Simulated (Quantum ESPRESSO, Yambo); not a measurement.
# Quasiparticle gap of MoSe2 (2H monolayer) in Yambo, part 2 of 3

Aim: the G0W0 gap of MoSe2 (2H monolayer) on PBE, step by step.

Quantum ESPRESSO 7.5 and Yambo 5.3.0; PBE and many-body steps on it, plane waves. Known limits of the many-body steps: not at the basis limit; no spin-orbit coupling.

So far. Step 3 (Ground state): The gap is direct, at (0.333, 0.333, 0.000).

## Step 4: Bands along the symmetry lines

Level of this step: DFT, PBE, plane waves, norm-conserving pseudopotentials (Quantum ESPRESSO).

The cheap functional maps the bands first; the places of the edges decide which points the dearer methods must see.

pw.in

```
&control
  calculation = 'bands'
  prefix = 'x'
  outdir = 'o'
  pseudo_dir = 'pseudo'
/
&system
  ibrav = 0
  nat = 3
  ntyp = 2
  ecutwfc = 104.0
  nbnd = 37
  force_symmorphic = .true.
/
&electrons
  conv_thr = 1e-9
  electron_maxstep = 80
  diago_full_acc = .true.
  diago_thr_init = 5e-6
/
ATOMIC_SPECIES
  Mo 95.95 Mo.upf
  Se 78.971 Se.upf
CELL_PARAMETERS angstrom
  3.3211704779 0.0000000000 0.0000000000
  -1.6605852390 2.8762180041 0.0000000000
  0.0000000000 0.0000000000 16.0000000000
ATOMIC_POSITIONS crystal
  Mo 0.3333333333 0.6666666667 0.5000000000
  Se 0.6666666667 0.3333333333 0.6043208379
  Se 0.6666666667 0.3333333333 0.3956791621
K_POINTS crystal
  25
  0.00000000 0.00000000 0.00000000 1
  0.06250000 0.00000000 0.00000000 1
  0.12500000 0.00000000 0.00000000 1
  0.18750000 0.00000000 0.00000000 1
  0.25000000 0.00000000 0.00000000 1
  0.31250000 0.00000000 0.00000000 1
  0.37500000 0.00000000 0.00000000 1
  0.43750000 0.00000000 0.00000000 1
  0.50000000 0.00000000 0.00000000 1
  0.47916667 0.04166667 0.00000000 1
  0.45833333 0.08333333 0.00000000 1
  0.43750000 0.12500000 0.00000000 1
  0.41666666 0.16666666 0.00000000 1
  0.39583333 0.20833333 0.00000000 1
  0.37500000 0.25000000 0.00000000 1
  0.35416666 0.29166666 0.00000000 1
  0.33333333 0.33333333 0.00000000 1
  0.29166666 0.29166666 0.00000000 1
  0.25000000 0.25000000 0.00000000 1
  0.20833333 0.20833333 0.00000000 1
  0.16666666 0.16666666 0.00000000 1
  0.12500000 0.12500000 0.00000000 1
  0.08333333 0.08333333 0.00000000 1
  0.04166667 0.04166667 0.00000000 1
  0.00000000 0.00000000 0.00000000 1
```

Run with:

```
$ OMP_NUM_THREADS=1 mpirun -n 8 pw.x -nk 8 -in pw.in > pw.out
```

The program printed:

```text
[banner, memory and clock lines left out]
Program PWSCF v.7.5 starts

     Atomic positions and unit cell read from directory:
     o/x.save/

     Message from routine setup:
     using ibrav=0 with symmetry is DISCOURAGED, use correct ibrav instead

     G-vector sticks info

     bravais-lattice index     =            0
     lattice parameter (alat)  =       6.2761  a.u.
     unit-cell volume          =    1031.4058 (a.u.)^3
     number of atoms/cell      =            3
     number of atomic types    =            2
     number of electrons       =        62.00
     number of Kohn-Sham states=           37
     kinetic-energy cutoff     =     104.0000  Ry
     charge density cutoff     =     416.0000  Ry
     Exchange-correlation= PBE
                           (   1   4   3   4   0   0   0)

     celldm(1)=   6.276103  celldm(2)=   0.000000  celldm(3)=   0.000000
     celldm(4)=   0.000000  celldm(5)=   0.000000  celldm(6)=   0.000000

     crystal axes: (cart. coord. in units of alat)
               a(1) = (   1.000000   0.000000   0.000000 )
               a(2) = (  -0.500000   0.866025   0.000000 )
               a(3) = (   0.000000   0.000000   4.817579 )

     reciprocal axes: (cart. coord. in units 2 pi/alat)
               b(1) = (  1.000000  0.577350 -0.000000 )
               b(2) = (  0.000000  1.154701  0.000000 )
               b(3) = (  0.000000 -0.000000  0.207573 )
     Pseudo is Norm-conserving + core correction, Zval = 14.0
     Generated using ONCVPSP code by D. R. Hamann
     Using radial grid of 1640 points,  6 beta functions with:
     Pseudo is Norm-conserving + core correction, Zval = 24.0
     Generated using ONCVPSP code by D. R. Hamann
     Using radial grid of 1214 points,  6 beta functions with:
     Mo               14.00    95.95000     Mo( 1.00)
     Se               24.00    78.97100     Se( 1.00)

     12 Sym. Ops. (no inversion) found

   Cartesian axes

     site n.     atom                  positions (alat units)
         1        Mo     tau(   1) = (  -0.0000000   0.5773503   2.4087893  )
         2        Se     tau(   2) = (   0.5000000   0.2886751   2.9113632  )
         3        Se     tau(   3) = (   0.5000000   0.2886751   1.9062155  )

     number of k points=    25
                       cart. coord. in units 2pi/alat
        k(    1) = (   0.0000000   0.0000000   0.0000000), wk =   0.0800000
        k(    2) = (   0.0625000   0.0360844   0.0000000), wk =   0.0800000
        k(    3) = (   0.1250000   0.0721688   0.0000000), wk =   0.0800000
[...]
[... 13 further rows ...]
        k(   24) = (   0.0416667   0.0721688   0.0000000), wk =   0.0800000
        k(   25) = (   0.0000000   0.0000000   0.0000000), wk =   0.0800000

     Dense  grid:   147971 G-vectors     FFT dimensions: (  45,  45, 200)

     The potential is recalculated from file :
     o/x.save/charge-density

     Starting wfcs are   36 randomized atomic wfcs +    1 random wfcs

     Band Structure Calculation

     End of band structure calculation

          k = 0.0000 0.0000 0.0000 ( 18441 PWs)   bands (ev):

  -205.7309-205.7309-145.2297-145.2297-145.2297-145.2297-145.1754-145.1754
   -58.8605 -45.4214 -45.4214 -45.4211 -45.4211 -45.3743 -45.3743 -45.3734
   -45.3734 -45.3567 -45.3547 -33.0008 -32.8368 -32.8368 -12.1593 -11.1667
    -3.3670  -0.1302  -0.1302   0.1775   0.8420   0.8420   1.7433   4.8203
     4.8203   5.0519   5.0519   6.2663   7.4642

          k = 0.0625 0.0361 0.0000 ( 18441 PWs)   bands (ev):

  -205.7309-205.7309-145.2297-145.2297-145.2297-145.2297-145.1754-145.1754
[...]
4.7952   4.9029   4.9705   6.3785   7.0222

          k = 0.1250 0.0722 0.0000 ( 18445 PWs)   bands (ev):

  -205.7309-205.7309-145.2297-145.2297-145.2297-145.2297-145.1754-145.1754
[...]
4.3714   4.7578   5.1119   6.6227   7.2412

[...]
k = 0.0417 0.0722 0.0000 ( 18445 PWs)   bands (ev):

  -205.7309-205.7309-145.2297-145.2297-145.2297-145.2297-145.1754-145.1754
[...]
4.7271   4.9312   4.9416   6.4101   7.0473

          k = 0.0000 0.0000 0.0000 ( 18441 PWs)   bands (ev):

  -205.7309-205.7309-145.2297-145.2297-145.2297-145.2297-145.1754-145.1754
[...]
-45.3734 -45.3567 -45.3547 -33.0008 -32.8368 -32.8368 -12.1593 -11.1667
    -3.3670  -0.1302  -0.1302   0.1775   0.8420   0.8420   1.7433   4.8203
     4.8203   5.0519   5.0519   6.2663   7.4642

     XML data file, pseudopotentials, collected wavefunctions
```

Elapsed: 11 s, on 8 MPI ranks of Arm Neoverse V2, shared host; peak memory 1.2 GiB; 87 s of CPU time.

Numbers from this step:

- gap: 1.446 eV
- k of the valence top: 0.3333, 0.3333, 0
- k of the conduction bottom: 0.3333, 0.3333, 0
- least direct gap: 1.446 eV

The gap is 1.446 eV, as in the run before at this level.

The electronic bands at the labelled points (eV, zero at the top of the highest filled band):

```csv
point,band 28,band 29,band 30,band 31,band 32,band 33,band 34,band 35
Γ,-1.82,-1.16,-1.16,-0.25,2.82,2.82,3.05,3.05
halfway,-2.08,-1.41,-1.34,-0.78,1.82,2.22,2.51,3.60
M,-2.74,-1.87,-0.69,-0.68,1.86,2.28,3.51,3.99
halfway,-2.95,-2.27,-1.89,-0.25,1.80,2.55,3.05,3.94
K,-3.39,-2.91,-2.11,0.00,1.45,2.58,3.04,4.32
halfway,-2.89,-1.71,-1.01,-0.72,1.62,2.17,2.28,3.82
Γ,-1.82,-1.16,-1.16,-0.25,2.82,2.82,3.05,3.05
```

## Step 5: Empty states on the mesh, 6×6×1 mesh, 88 bands

The sums over transitions need many empty states on a uniform mesh; this step solves for them.

pw.in

```
&control
  calculation = 'nscf'
  prefix = 'x'
  outdir = 'o'
  pseudo_dir = 'pseudo'
/
&system
  ibrav = 0
  nat = 3
  ntyp = 2
  ecutwfc = 104.0
  nbnd = 88
  force_symmorphic = .true.
/
&electrons
  conv_thr = 1e-9
  electron_maxstep = 80
  diago_full_acc = .true.
  diago_thr_init = 5e-6
/
ATOMIC_SPECIES
  Mo 95.95 Mo.upf
  Se 78.971 Se.upf
CELL_PARAMETERS angstrom
  3.3211704779 0.0000000000 0.0000000000
  -1.6605852390 2.8762180041 0.0000000000
  0.0000000000 0.0000000000 16.0000000000
ATOMIC_POSITIONS crystal
  Mo 0.3333333333 0.6666666667 0.5000000000
  Se 0.6666666667 0.3333333333 0.6043208379
  Se 0.6666666667 0.3333333333 0.3956791621
K_POINTS automatic
  6 6 1 0 0 0
```

Run with:

```
$ OMP_NUM_THREADS=1 mpirun -n 8 pw.x -nk 4 -in pw.in > pw.out
```

The program printed:

```text
[banner, memory and clock lines left out]
Program PWSCF v.7.5 starts

     Atomic positions and unit cell read from directory:
     o/x.save/

     Message from routine setup:
     using ibrav=0 with symmetry is DISCOURAGED, use correct ibrav instead

     bravais-lattice index     =            0
     lattice parameter (alat)  =       6.2761  a.u.
     unit-cell volume          =    1031.4058 (a.u.)^3
     number of atoms/cell      =            3
     number of atomic types    =            2
     number of electrons       =        62.00
     number of Kohn-Sham states=           88
     kinetic-energy cutoff     =     104.0000  Ry
     charge density cutoff     =     416.0000  Ry
     Exchange-correlation= PBE
                           (   1   4   3   4   0   0   0)

     celldm(1)=   6.276103  celldm(2)=   0.000000  celldm(3)=   0.000000
     celldm(4)=   0.000000  celldm(5)=   0.000000  celldm(6)=   0.000000

     crystal axes: (cart. coord. in units of alat)
               a(1) = (   1.000000   0.000000   0.000000 )
               a(2) = (  -0.500000   0.866025   0.000000 )
               a(3) = (   0.000000   0.000000   4.817579 )

     reciprocal axes: (cart. coord. in units 2 pi/alat)
               b(1) = (  1.000000  0.577350 -0.000000 )
               b(2) = (  0.000000  1.154701  0.000000 )
               b(3) = (  0.000000 -0.000000  0.207573 )
     Pseudo is Norm-conserving + core correction, Zval = 14.0
     Generated using ONCVPSP code by D. R. Hamann
     Using radial grid of 1640 points,  6 beta functions with:
     Pseudo is Norm-conserving + core correction, Zval = 24.0
     Generated using ONCVPSP code by D. R. Hamann
     Using radial grid of 1214 points,  6 beta functions with:
     Mo               14.00    95.95000     Mo( 1.00)
     Se               24.00    78.97100     Se( 1.00)

     12 Sym. Ops. (no inversion) found

   Cartesian axes

     site n.     atom                  positions (alat units)
         1        Mo     tau(   1) = (  -0.0000000   0.5773503   2.4087893  )
         2        Se     tau(   2) = (   0.5000000   0.2886751   2.9113632  )
         3        Se     tau(   3) = (   0.5000000   0.2886751   1.9062155  )

     number of k points=     7
                       cart. coord. in units 2pi/alat
        k(    1) = (   0.0000000   0.0000000   0.0000000), wk =   0.0555556
        k(    2) = (   0.0000000   0.1924501   0.0000000), wk =   0.3333333
        k(    3) = (   0.0000000   0.3849002   0.0000000), wk =   0.3333333
        k(    4) = (   0.0000000  -0.5773503   0.0000000), wk =   0.1666667
        k(    5) = (   0.1666667   0.2886751   0.0000000), wk =   0.3333333
        k(    6) = (   0.1666667   0.4811252   0.0000000), wk =   0.6666667
        k(    7) = (   0.3333333   0.5773503   0.0000000), wk =   0.1111111

     Dense  grid:   147971 G-vectors     FFT dimensions: (  45,  45, 200)

     The potential is recalculated from file :
     o/x.save/charge-density

     Starting wfcs are   36 randomized atomic wfcs +   52 random wfcs

     Band Structure Calculation

     End of band structure calculation

          k = 0.0000 0.0000 0.0000 ( 18441 PWs)   bands (ev):

  -205.7309-205.7309-145.2297-145.2297-145.2297-145.2297-145.1754-145.1754
   -58.8605 -45.4214 -45.4214 -45.4211 -45.4211 -45.3743 -45.3743 -45.3734
   -45.3734 -45.3567 -45.3547 -33.0008 -32.8368 -32.8368 -12.1593 -11.1667
    -3.3670  -0.1302  -0.1302   0.1775   0.8420   0.8420   1.7433   4.8203
[...]
k = 0.0000 0.1925 0.0000 ( 18447 PWs)   bands (ev):

  -205.7309-205.7309-145.2297-145.2297-145.2297-145.2297-145.1754-145.1754
[...]
k = 0.0000 0.3849 0.0000 ( 18458 PWs)   bands (ev):

  -205.7309-205.7309-145.2297-145.2297-145.2297-145.2297-145.1754-145.1754
[...]
25.6210  26.4352  26.7599  27.0729  27.2219  27.6520  28.0268  28.8557
    29.3328  29.3630  29.4576  30.1208  30.2036  30.4066  30.8994  31.0686

          k = 0.0000-0.5774 0.0000 ( 18516 PWs)   bands (ev):

     [... further k-points ...]

     highest occupied, lowest unoccupied level (ev):     1.9970    3.4435

     XML data file, pseudopotentials, collected wavefunctions
```

Run time: 15 s. Hardware: 8 MPI ranks; peak memory 1.1 GiB.

This step gave:

| Property | Result |
| --- | --- |
| gap | 1.446 eV |
| k of the valence top | 0.3333, 0.3333, 0 |
| k of the conduction bottom | 0.3333, 0.3333, 0 |
| least direct gap | 1.446 eV |
| k points computed | 7 |
| lowest point of the top converged band, above the valence top | 26.97 eV |

On this mesh the gap is 1.446 eV.

## Step 6: Conversion and set-up

This step: Yambo 5.3.0; conversion and set-up on PBE, plane waves, norm-conserving pseudopotentials.

The states are converted to the many-body program's format and the q mesh is built.

Run with:

```
$ (cd o/x.save; p2y > p2y.log; mv SAVE ../..); yambo > setup.log
```

The program printed:

```text
 Yambo, version 5.3.0

 [02] CORE Variables Setup
 =========================

  [02.01] Unit cells
  ==================

  Cell kind             :  HCP
  Atoms in the cell     :  Mo  Se
  number of Mo atoms    :  1
  number of Se atoms    :  2

  List of atomic masses
  Mass of Mo    :  95.95000
  Mass of Se    :  78.97100

  List of atomic coordinates    : [cc]
  Mo1       : -0.37680E-09   3.6235       15.118      order 1
  Se1       :   3.13805   1.81175  18.27201  order 2
  Se2       :   3.13805   1.81175  11.96360  order 3

  Alat factors          :   6.27610   5.43526  30.23562 [a.u.]
  Direct lattice volume :   1031.41    [a.u.]
  Direct lattice vectors:  A[ 1 ]  A[ 2 ]  A[ 3 ]
   A[ 1 ]:  1.000000  0.000000  0.000000  [iru]
   6.276103  0.000000  0.000000  [cc]
   A[ 2 ]: -0.500000  1.000000  0.000000  [iru]
  -3.138051  5.435264  0.000000  [cc]
   A[ 3 ]:  0.000000  0.000000  1.000000  [iru]
    0.00000   0.00000  30.23562  [cc]

  Recip. lattice volume :  0.240497 [a.u.]
  Recip. lattice vectors:  B[ 1 ]  B[ 2 ]  B[ 3 ]
   B[ 1 ]:  1.000000  0.500000  0.000000  [iku]
   1.001129  0.578002 -0.000000  [cc]
   B[ 2 ]:  0.000000  1.000000  0.000000  [iku]
   0.000000  1.156004  0.000000  [cc]
   B[ 3 ]:  0.000000  0.000000  1.000000  [iku]
   0.000000 -0.000000  0.207807  [cc]

  [02.02] Symmetries
  ==================

  Inversion symmetry    : yes
  Spatial inversion     : no
  Inversion index       :  13
  K-space Time-reversal : yes
  Magnetic symmetries   : no
  Time-reversal derived K-space symmetries:  13  24
  Group table correct   : yes
  Symmetries units      :  [cc]

   [S  1]:   1.0000       0.0000       0.0000      0.89294E-16   1.0000       0.0000       0.0000       0.0000       1.0000
   [S  2]:  -1.0000       0.0000       0.0000     -0.34768E-10   1.0000       0.0000       0.0000       0.0000      -1.0000
   [S  3]: -0.500000  0.866025  0.000000 -0.866025 -0.500000  0.000000  0.000000  0.000000  1.000000
[...]
[S  9]: -0.500000 -0.866025  0.000000  0.866025 -0.500000  0.000000  0.000000  0.000000 -1.000000
   [S 10]: -0.500000  0.866025  0.000000 -0.866025 -0.500000  0.000000  0.000000  0.000000 -1.000000
     [... 12 further rows ...]
   [S*23]: -0.500000 -0.866025 -0.000000 -0.866025  0.500000 -0.000000 -0.000000 -0.000000 -1.000000
   [S*24]: -0.500000  0.866025 -0.000000  0.866025  0.500000 -0.000000 -0.000000 -0.000000 -1.000000

  [02.03] Reciprocal space
  ========================

  nG shells         :   6667
  nG charge         :  147971
  nG WFs            :  21953
  nC WFs            :  18558
  G-vecs. in first 80 shells:  [ Number ]
     1    3    5    7    9   11   17   29   41
    43   55   67   69   81   83   95  107  109
   115  127  139  151  153  165  177  189  201
[...]
777   789   801   803   815   827   851   863
  ...
  Shell energy in first 80 shells:  [ mHa ]
[...]
K/Q-points units:
  rlu = crystal or reduced units; cc = cartesian coordinates; iku = interal k-units

  K [1]          [rlu]:  0.000000  0.000000  0.000000
         WF components:  18441
  K [2]          [rlu]:  0.000000  0.166667  0.000000
         WF components:  18447
  K [3]          [rlu]:  0.000000  0.333333  0.000000
         WF components:  18458
  K [4]          [rlu]:  0.000000 -0.500000  0.000000
         WF components:  18516
  K [5]          [rlu]:  0.166667  0.166667  0.000000
         WF components:  18464
  K [6]          [rlu]:  0.166667  0.333333  0.000000
         WF components:  18475
  K [7]          [rlu]:  0.333333  0.333333  0.000000
         WF components:  18558

  [02.05] Energies & Occupations
  ==============================

  [X] === General ===
  [X] Electronic Temperature                        :  0.000000  0.000000 [eV K]
  [X] Bosonic    Temperature                        :  0.000000  0.000000 [eV K]
  [X] Finite Temperature mode                       : no
  [X] El. density                                   :  0.40566E+24 [cm-3]
  [X] Fermi Level                                   :  1.997036 [eV]

  [X] === Gaps and Widths ===
  [X] Conduction Band Min                           :  1.446419 [eV]
  [X] Valence Band Max                              :  0.000000 [eV]
  [X] Filled Bands                                  :  31
  [X] Empty Bands                                   :   32   88
  [X] Direct Gap                                    :  1.446419 [eV]
  [X] Direct Gap localized at k                     :   7
  [X] Indirect Gap                                  :  1.446419 [eV]
  [X] Indirect Gap between kpts                     :   7   7
  [X] Last valence band width                       :  0.975151 [eV]
  [X] 1st conduction band width                     :  1.376861 [eV]

  E @ K [1]:  [eV]
  -207.7279 -207.7279 -147.2268 -147.2268 -147.2268 -147.2268 -147.1724 -147.1724
[...]
occ @ K [1]
[...]
E @ K [2]:  [eV]
[...]
occ @ K [2]
[...]
E @ K [3]:  [eV]
[...]
occ @ K [3]
[...]
E @ K [4]:  [eV]
[...]
occ @ K [4]
[...]
E @ K [5]:  [eV]
[...]
occ @ K [5]
[...]
E @ K [6]:  [eV]
[...]
occ @ K [6]
[...]
E @ K [7]:  [eV]
[...]
occ @ K [7]
[...]
0.000000  0.000000  0.000000  0.000000  0.000000  0.000000  0.000000  0.000000
   0.000000  0.000000  0.000000  0.000000  0.000000  0.000000  0.000000  0.000000

 [03] Transferred momenta grid and indexing
 ==========================================

 IBZ Q-points                                      :   7
 BZ  Q-points                                      :   36

 K/Q-points units:
 rlu = crystal or reduced units; cc = cartesian coordinates; iku = interal k-units

 Q [1]          [rlu]:  0.000000  0.000000  0.000000
 Q [2]          [rlu]:  0.17185E-16  0.16667       0.0000
 Q [3]          [rlu]:  0.34369E-16  0.33333       0.0000
 Q [4]          [rlu]: -0.51554E-16 -0.50000       0.0000
 Q [5]          [rlu]:  0.166667  0.166667  0.000000
 Q [6]          [rlu]:  0.166667  0.333333  0.000000
 Q [7]          [rlu]:  0.333333  0.333333  0.000000

  [03.01] X indexes
  =================

   [03.01.01] Sigma indexes
   ========================

 [06] Game Over & Game summary
```

[end of part 2 of 3]

[Paths, hosts, dates, memory and timing lines, banners, echoed tables and standing remarks are left out of the program output.]

[Logs are printed without paths, hosts, clocks, repeated set-up lines and the standing remarks that a program may print on its own settings, such as how far it seeks lower states.]

[Runs of the session that timed out or met a known fault of the program may be left out.]

[Hosts, paths, dates, database ids (printed as entryN), source tags and the programs' standing remarks are cut or masked in the printed files.]
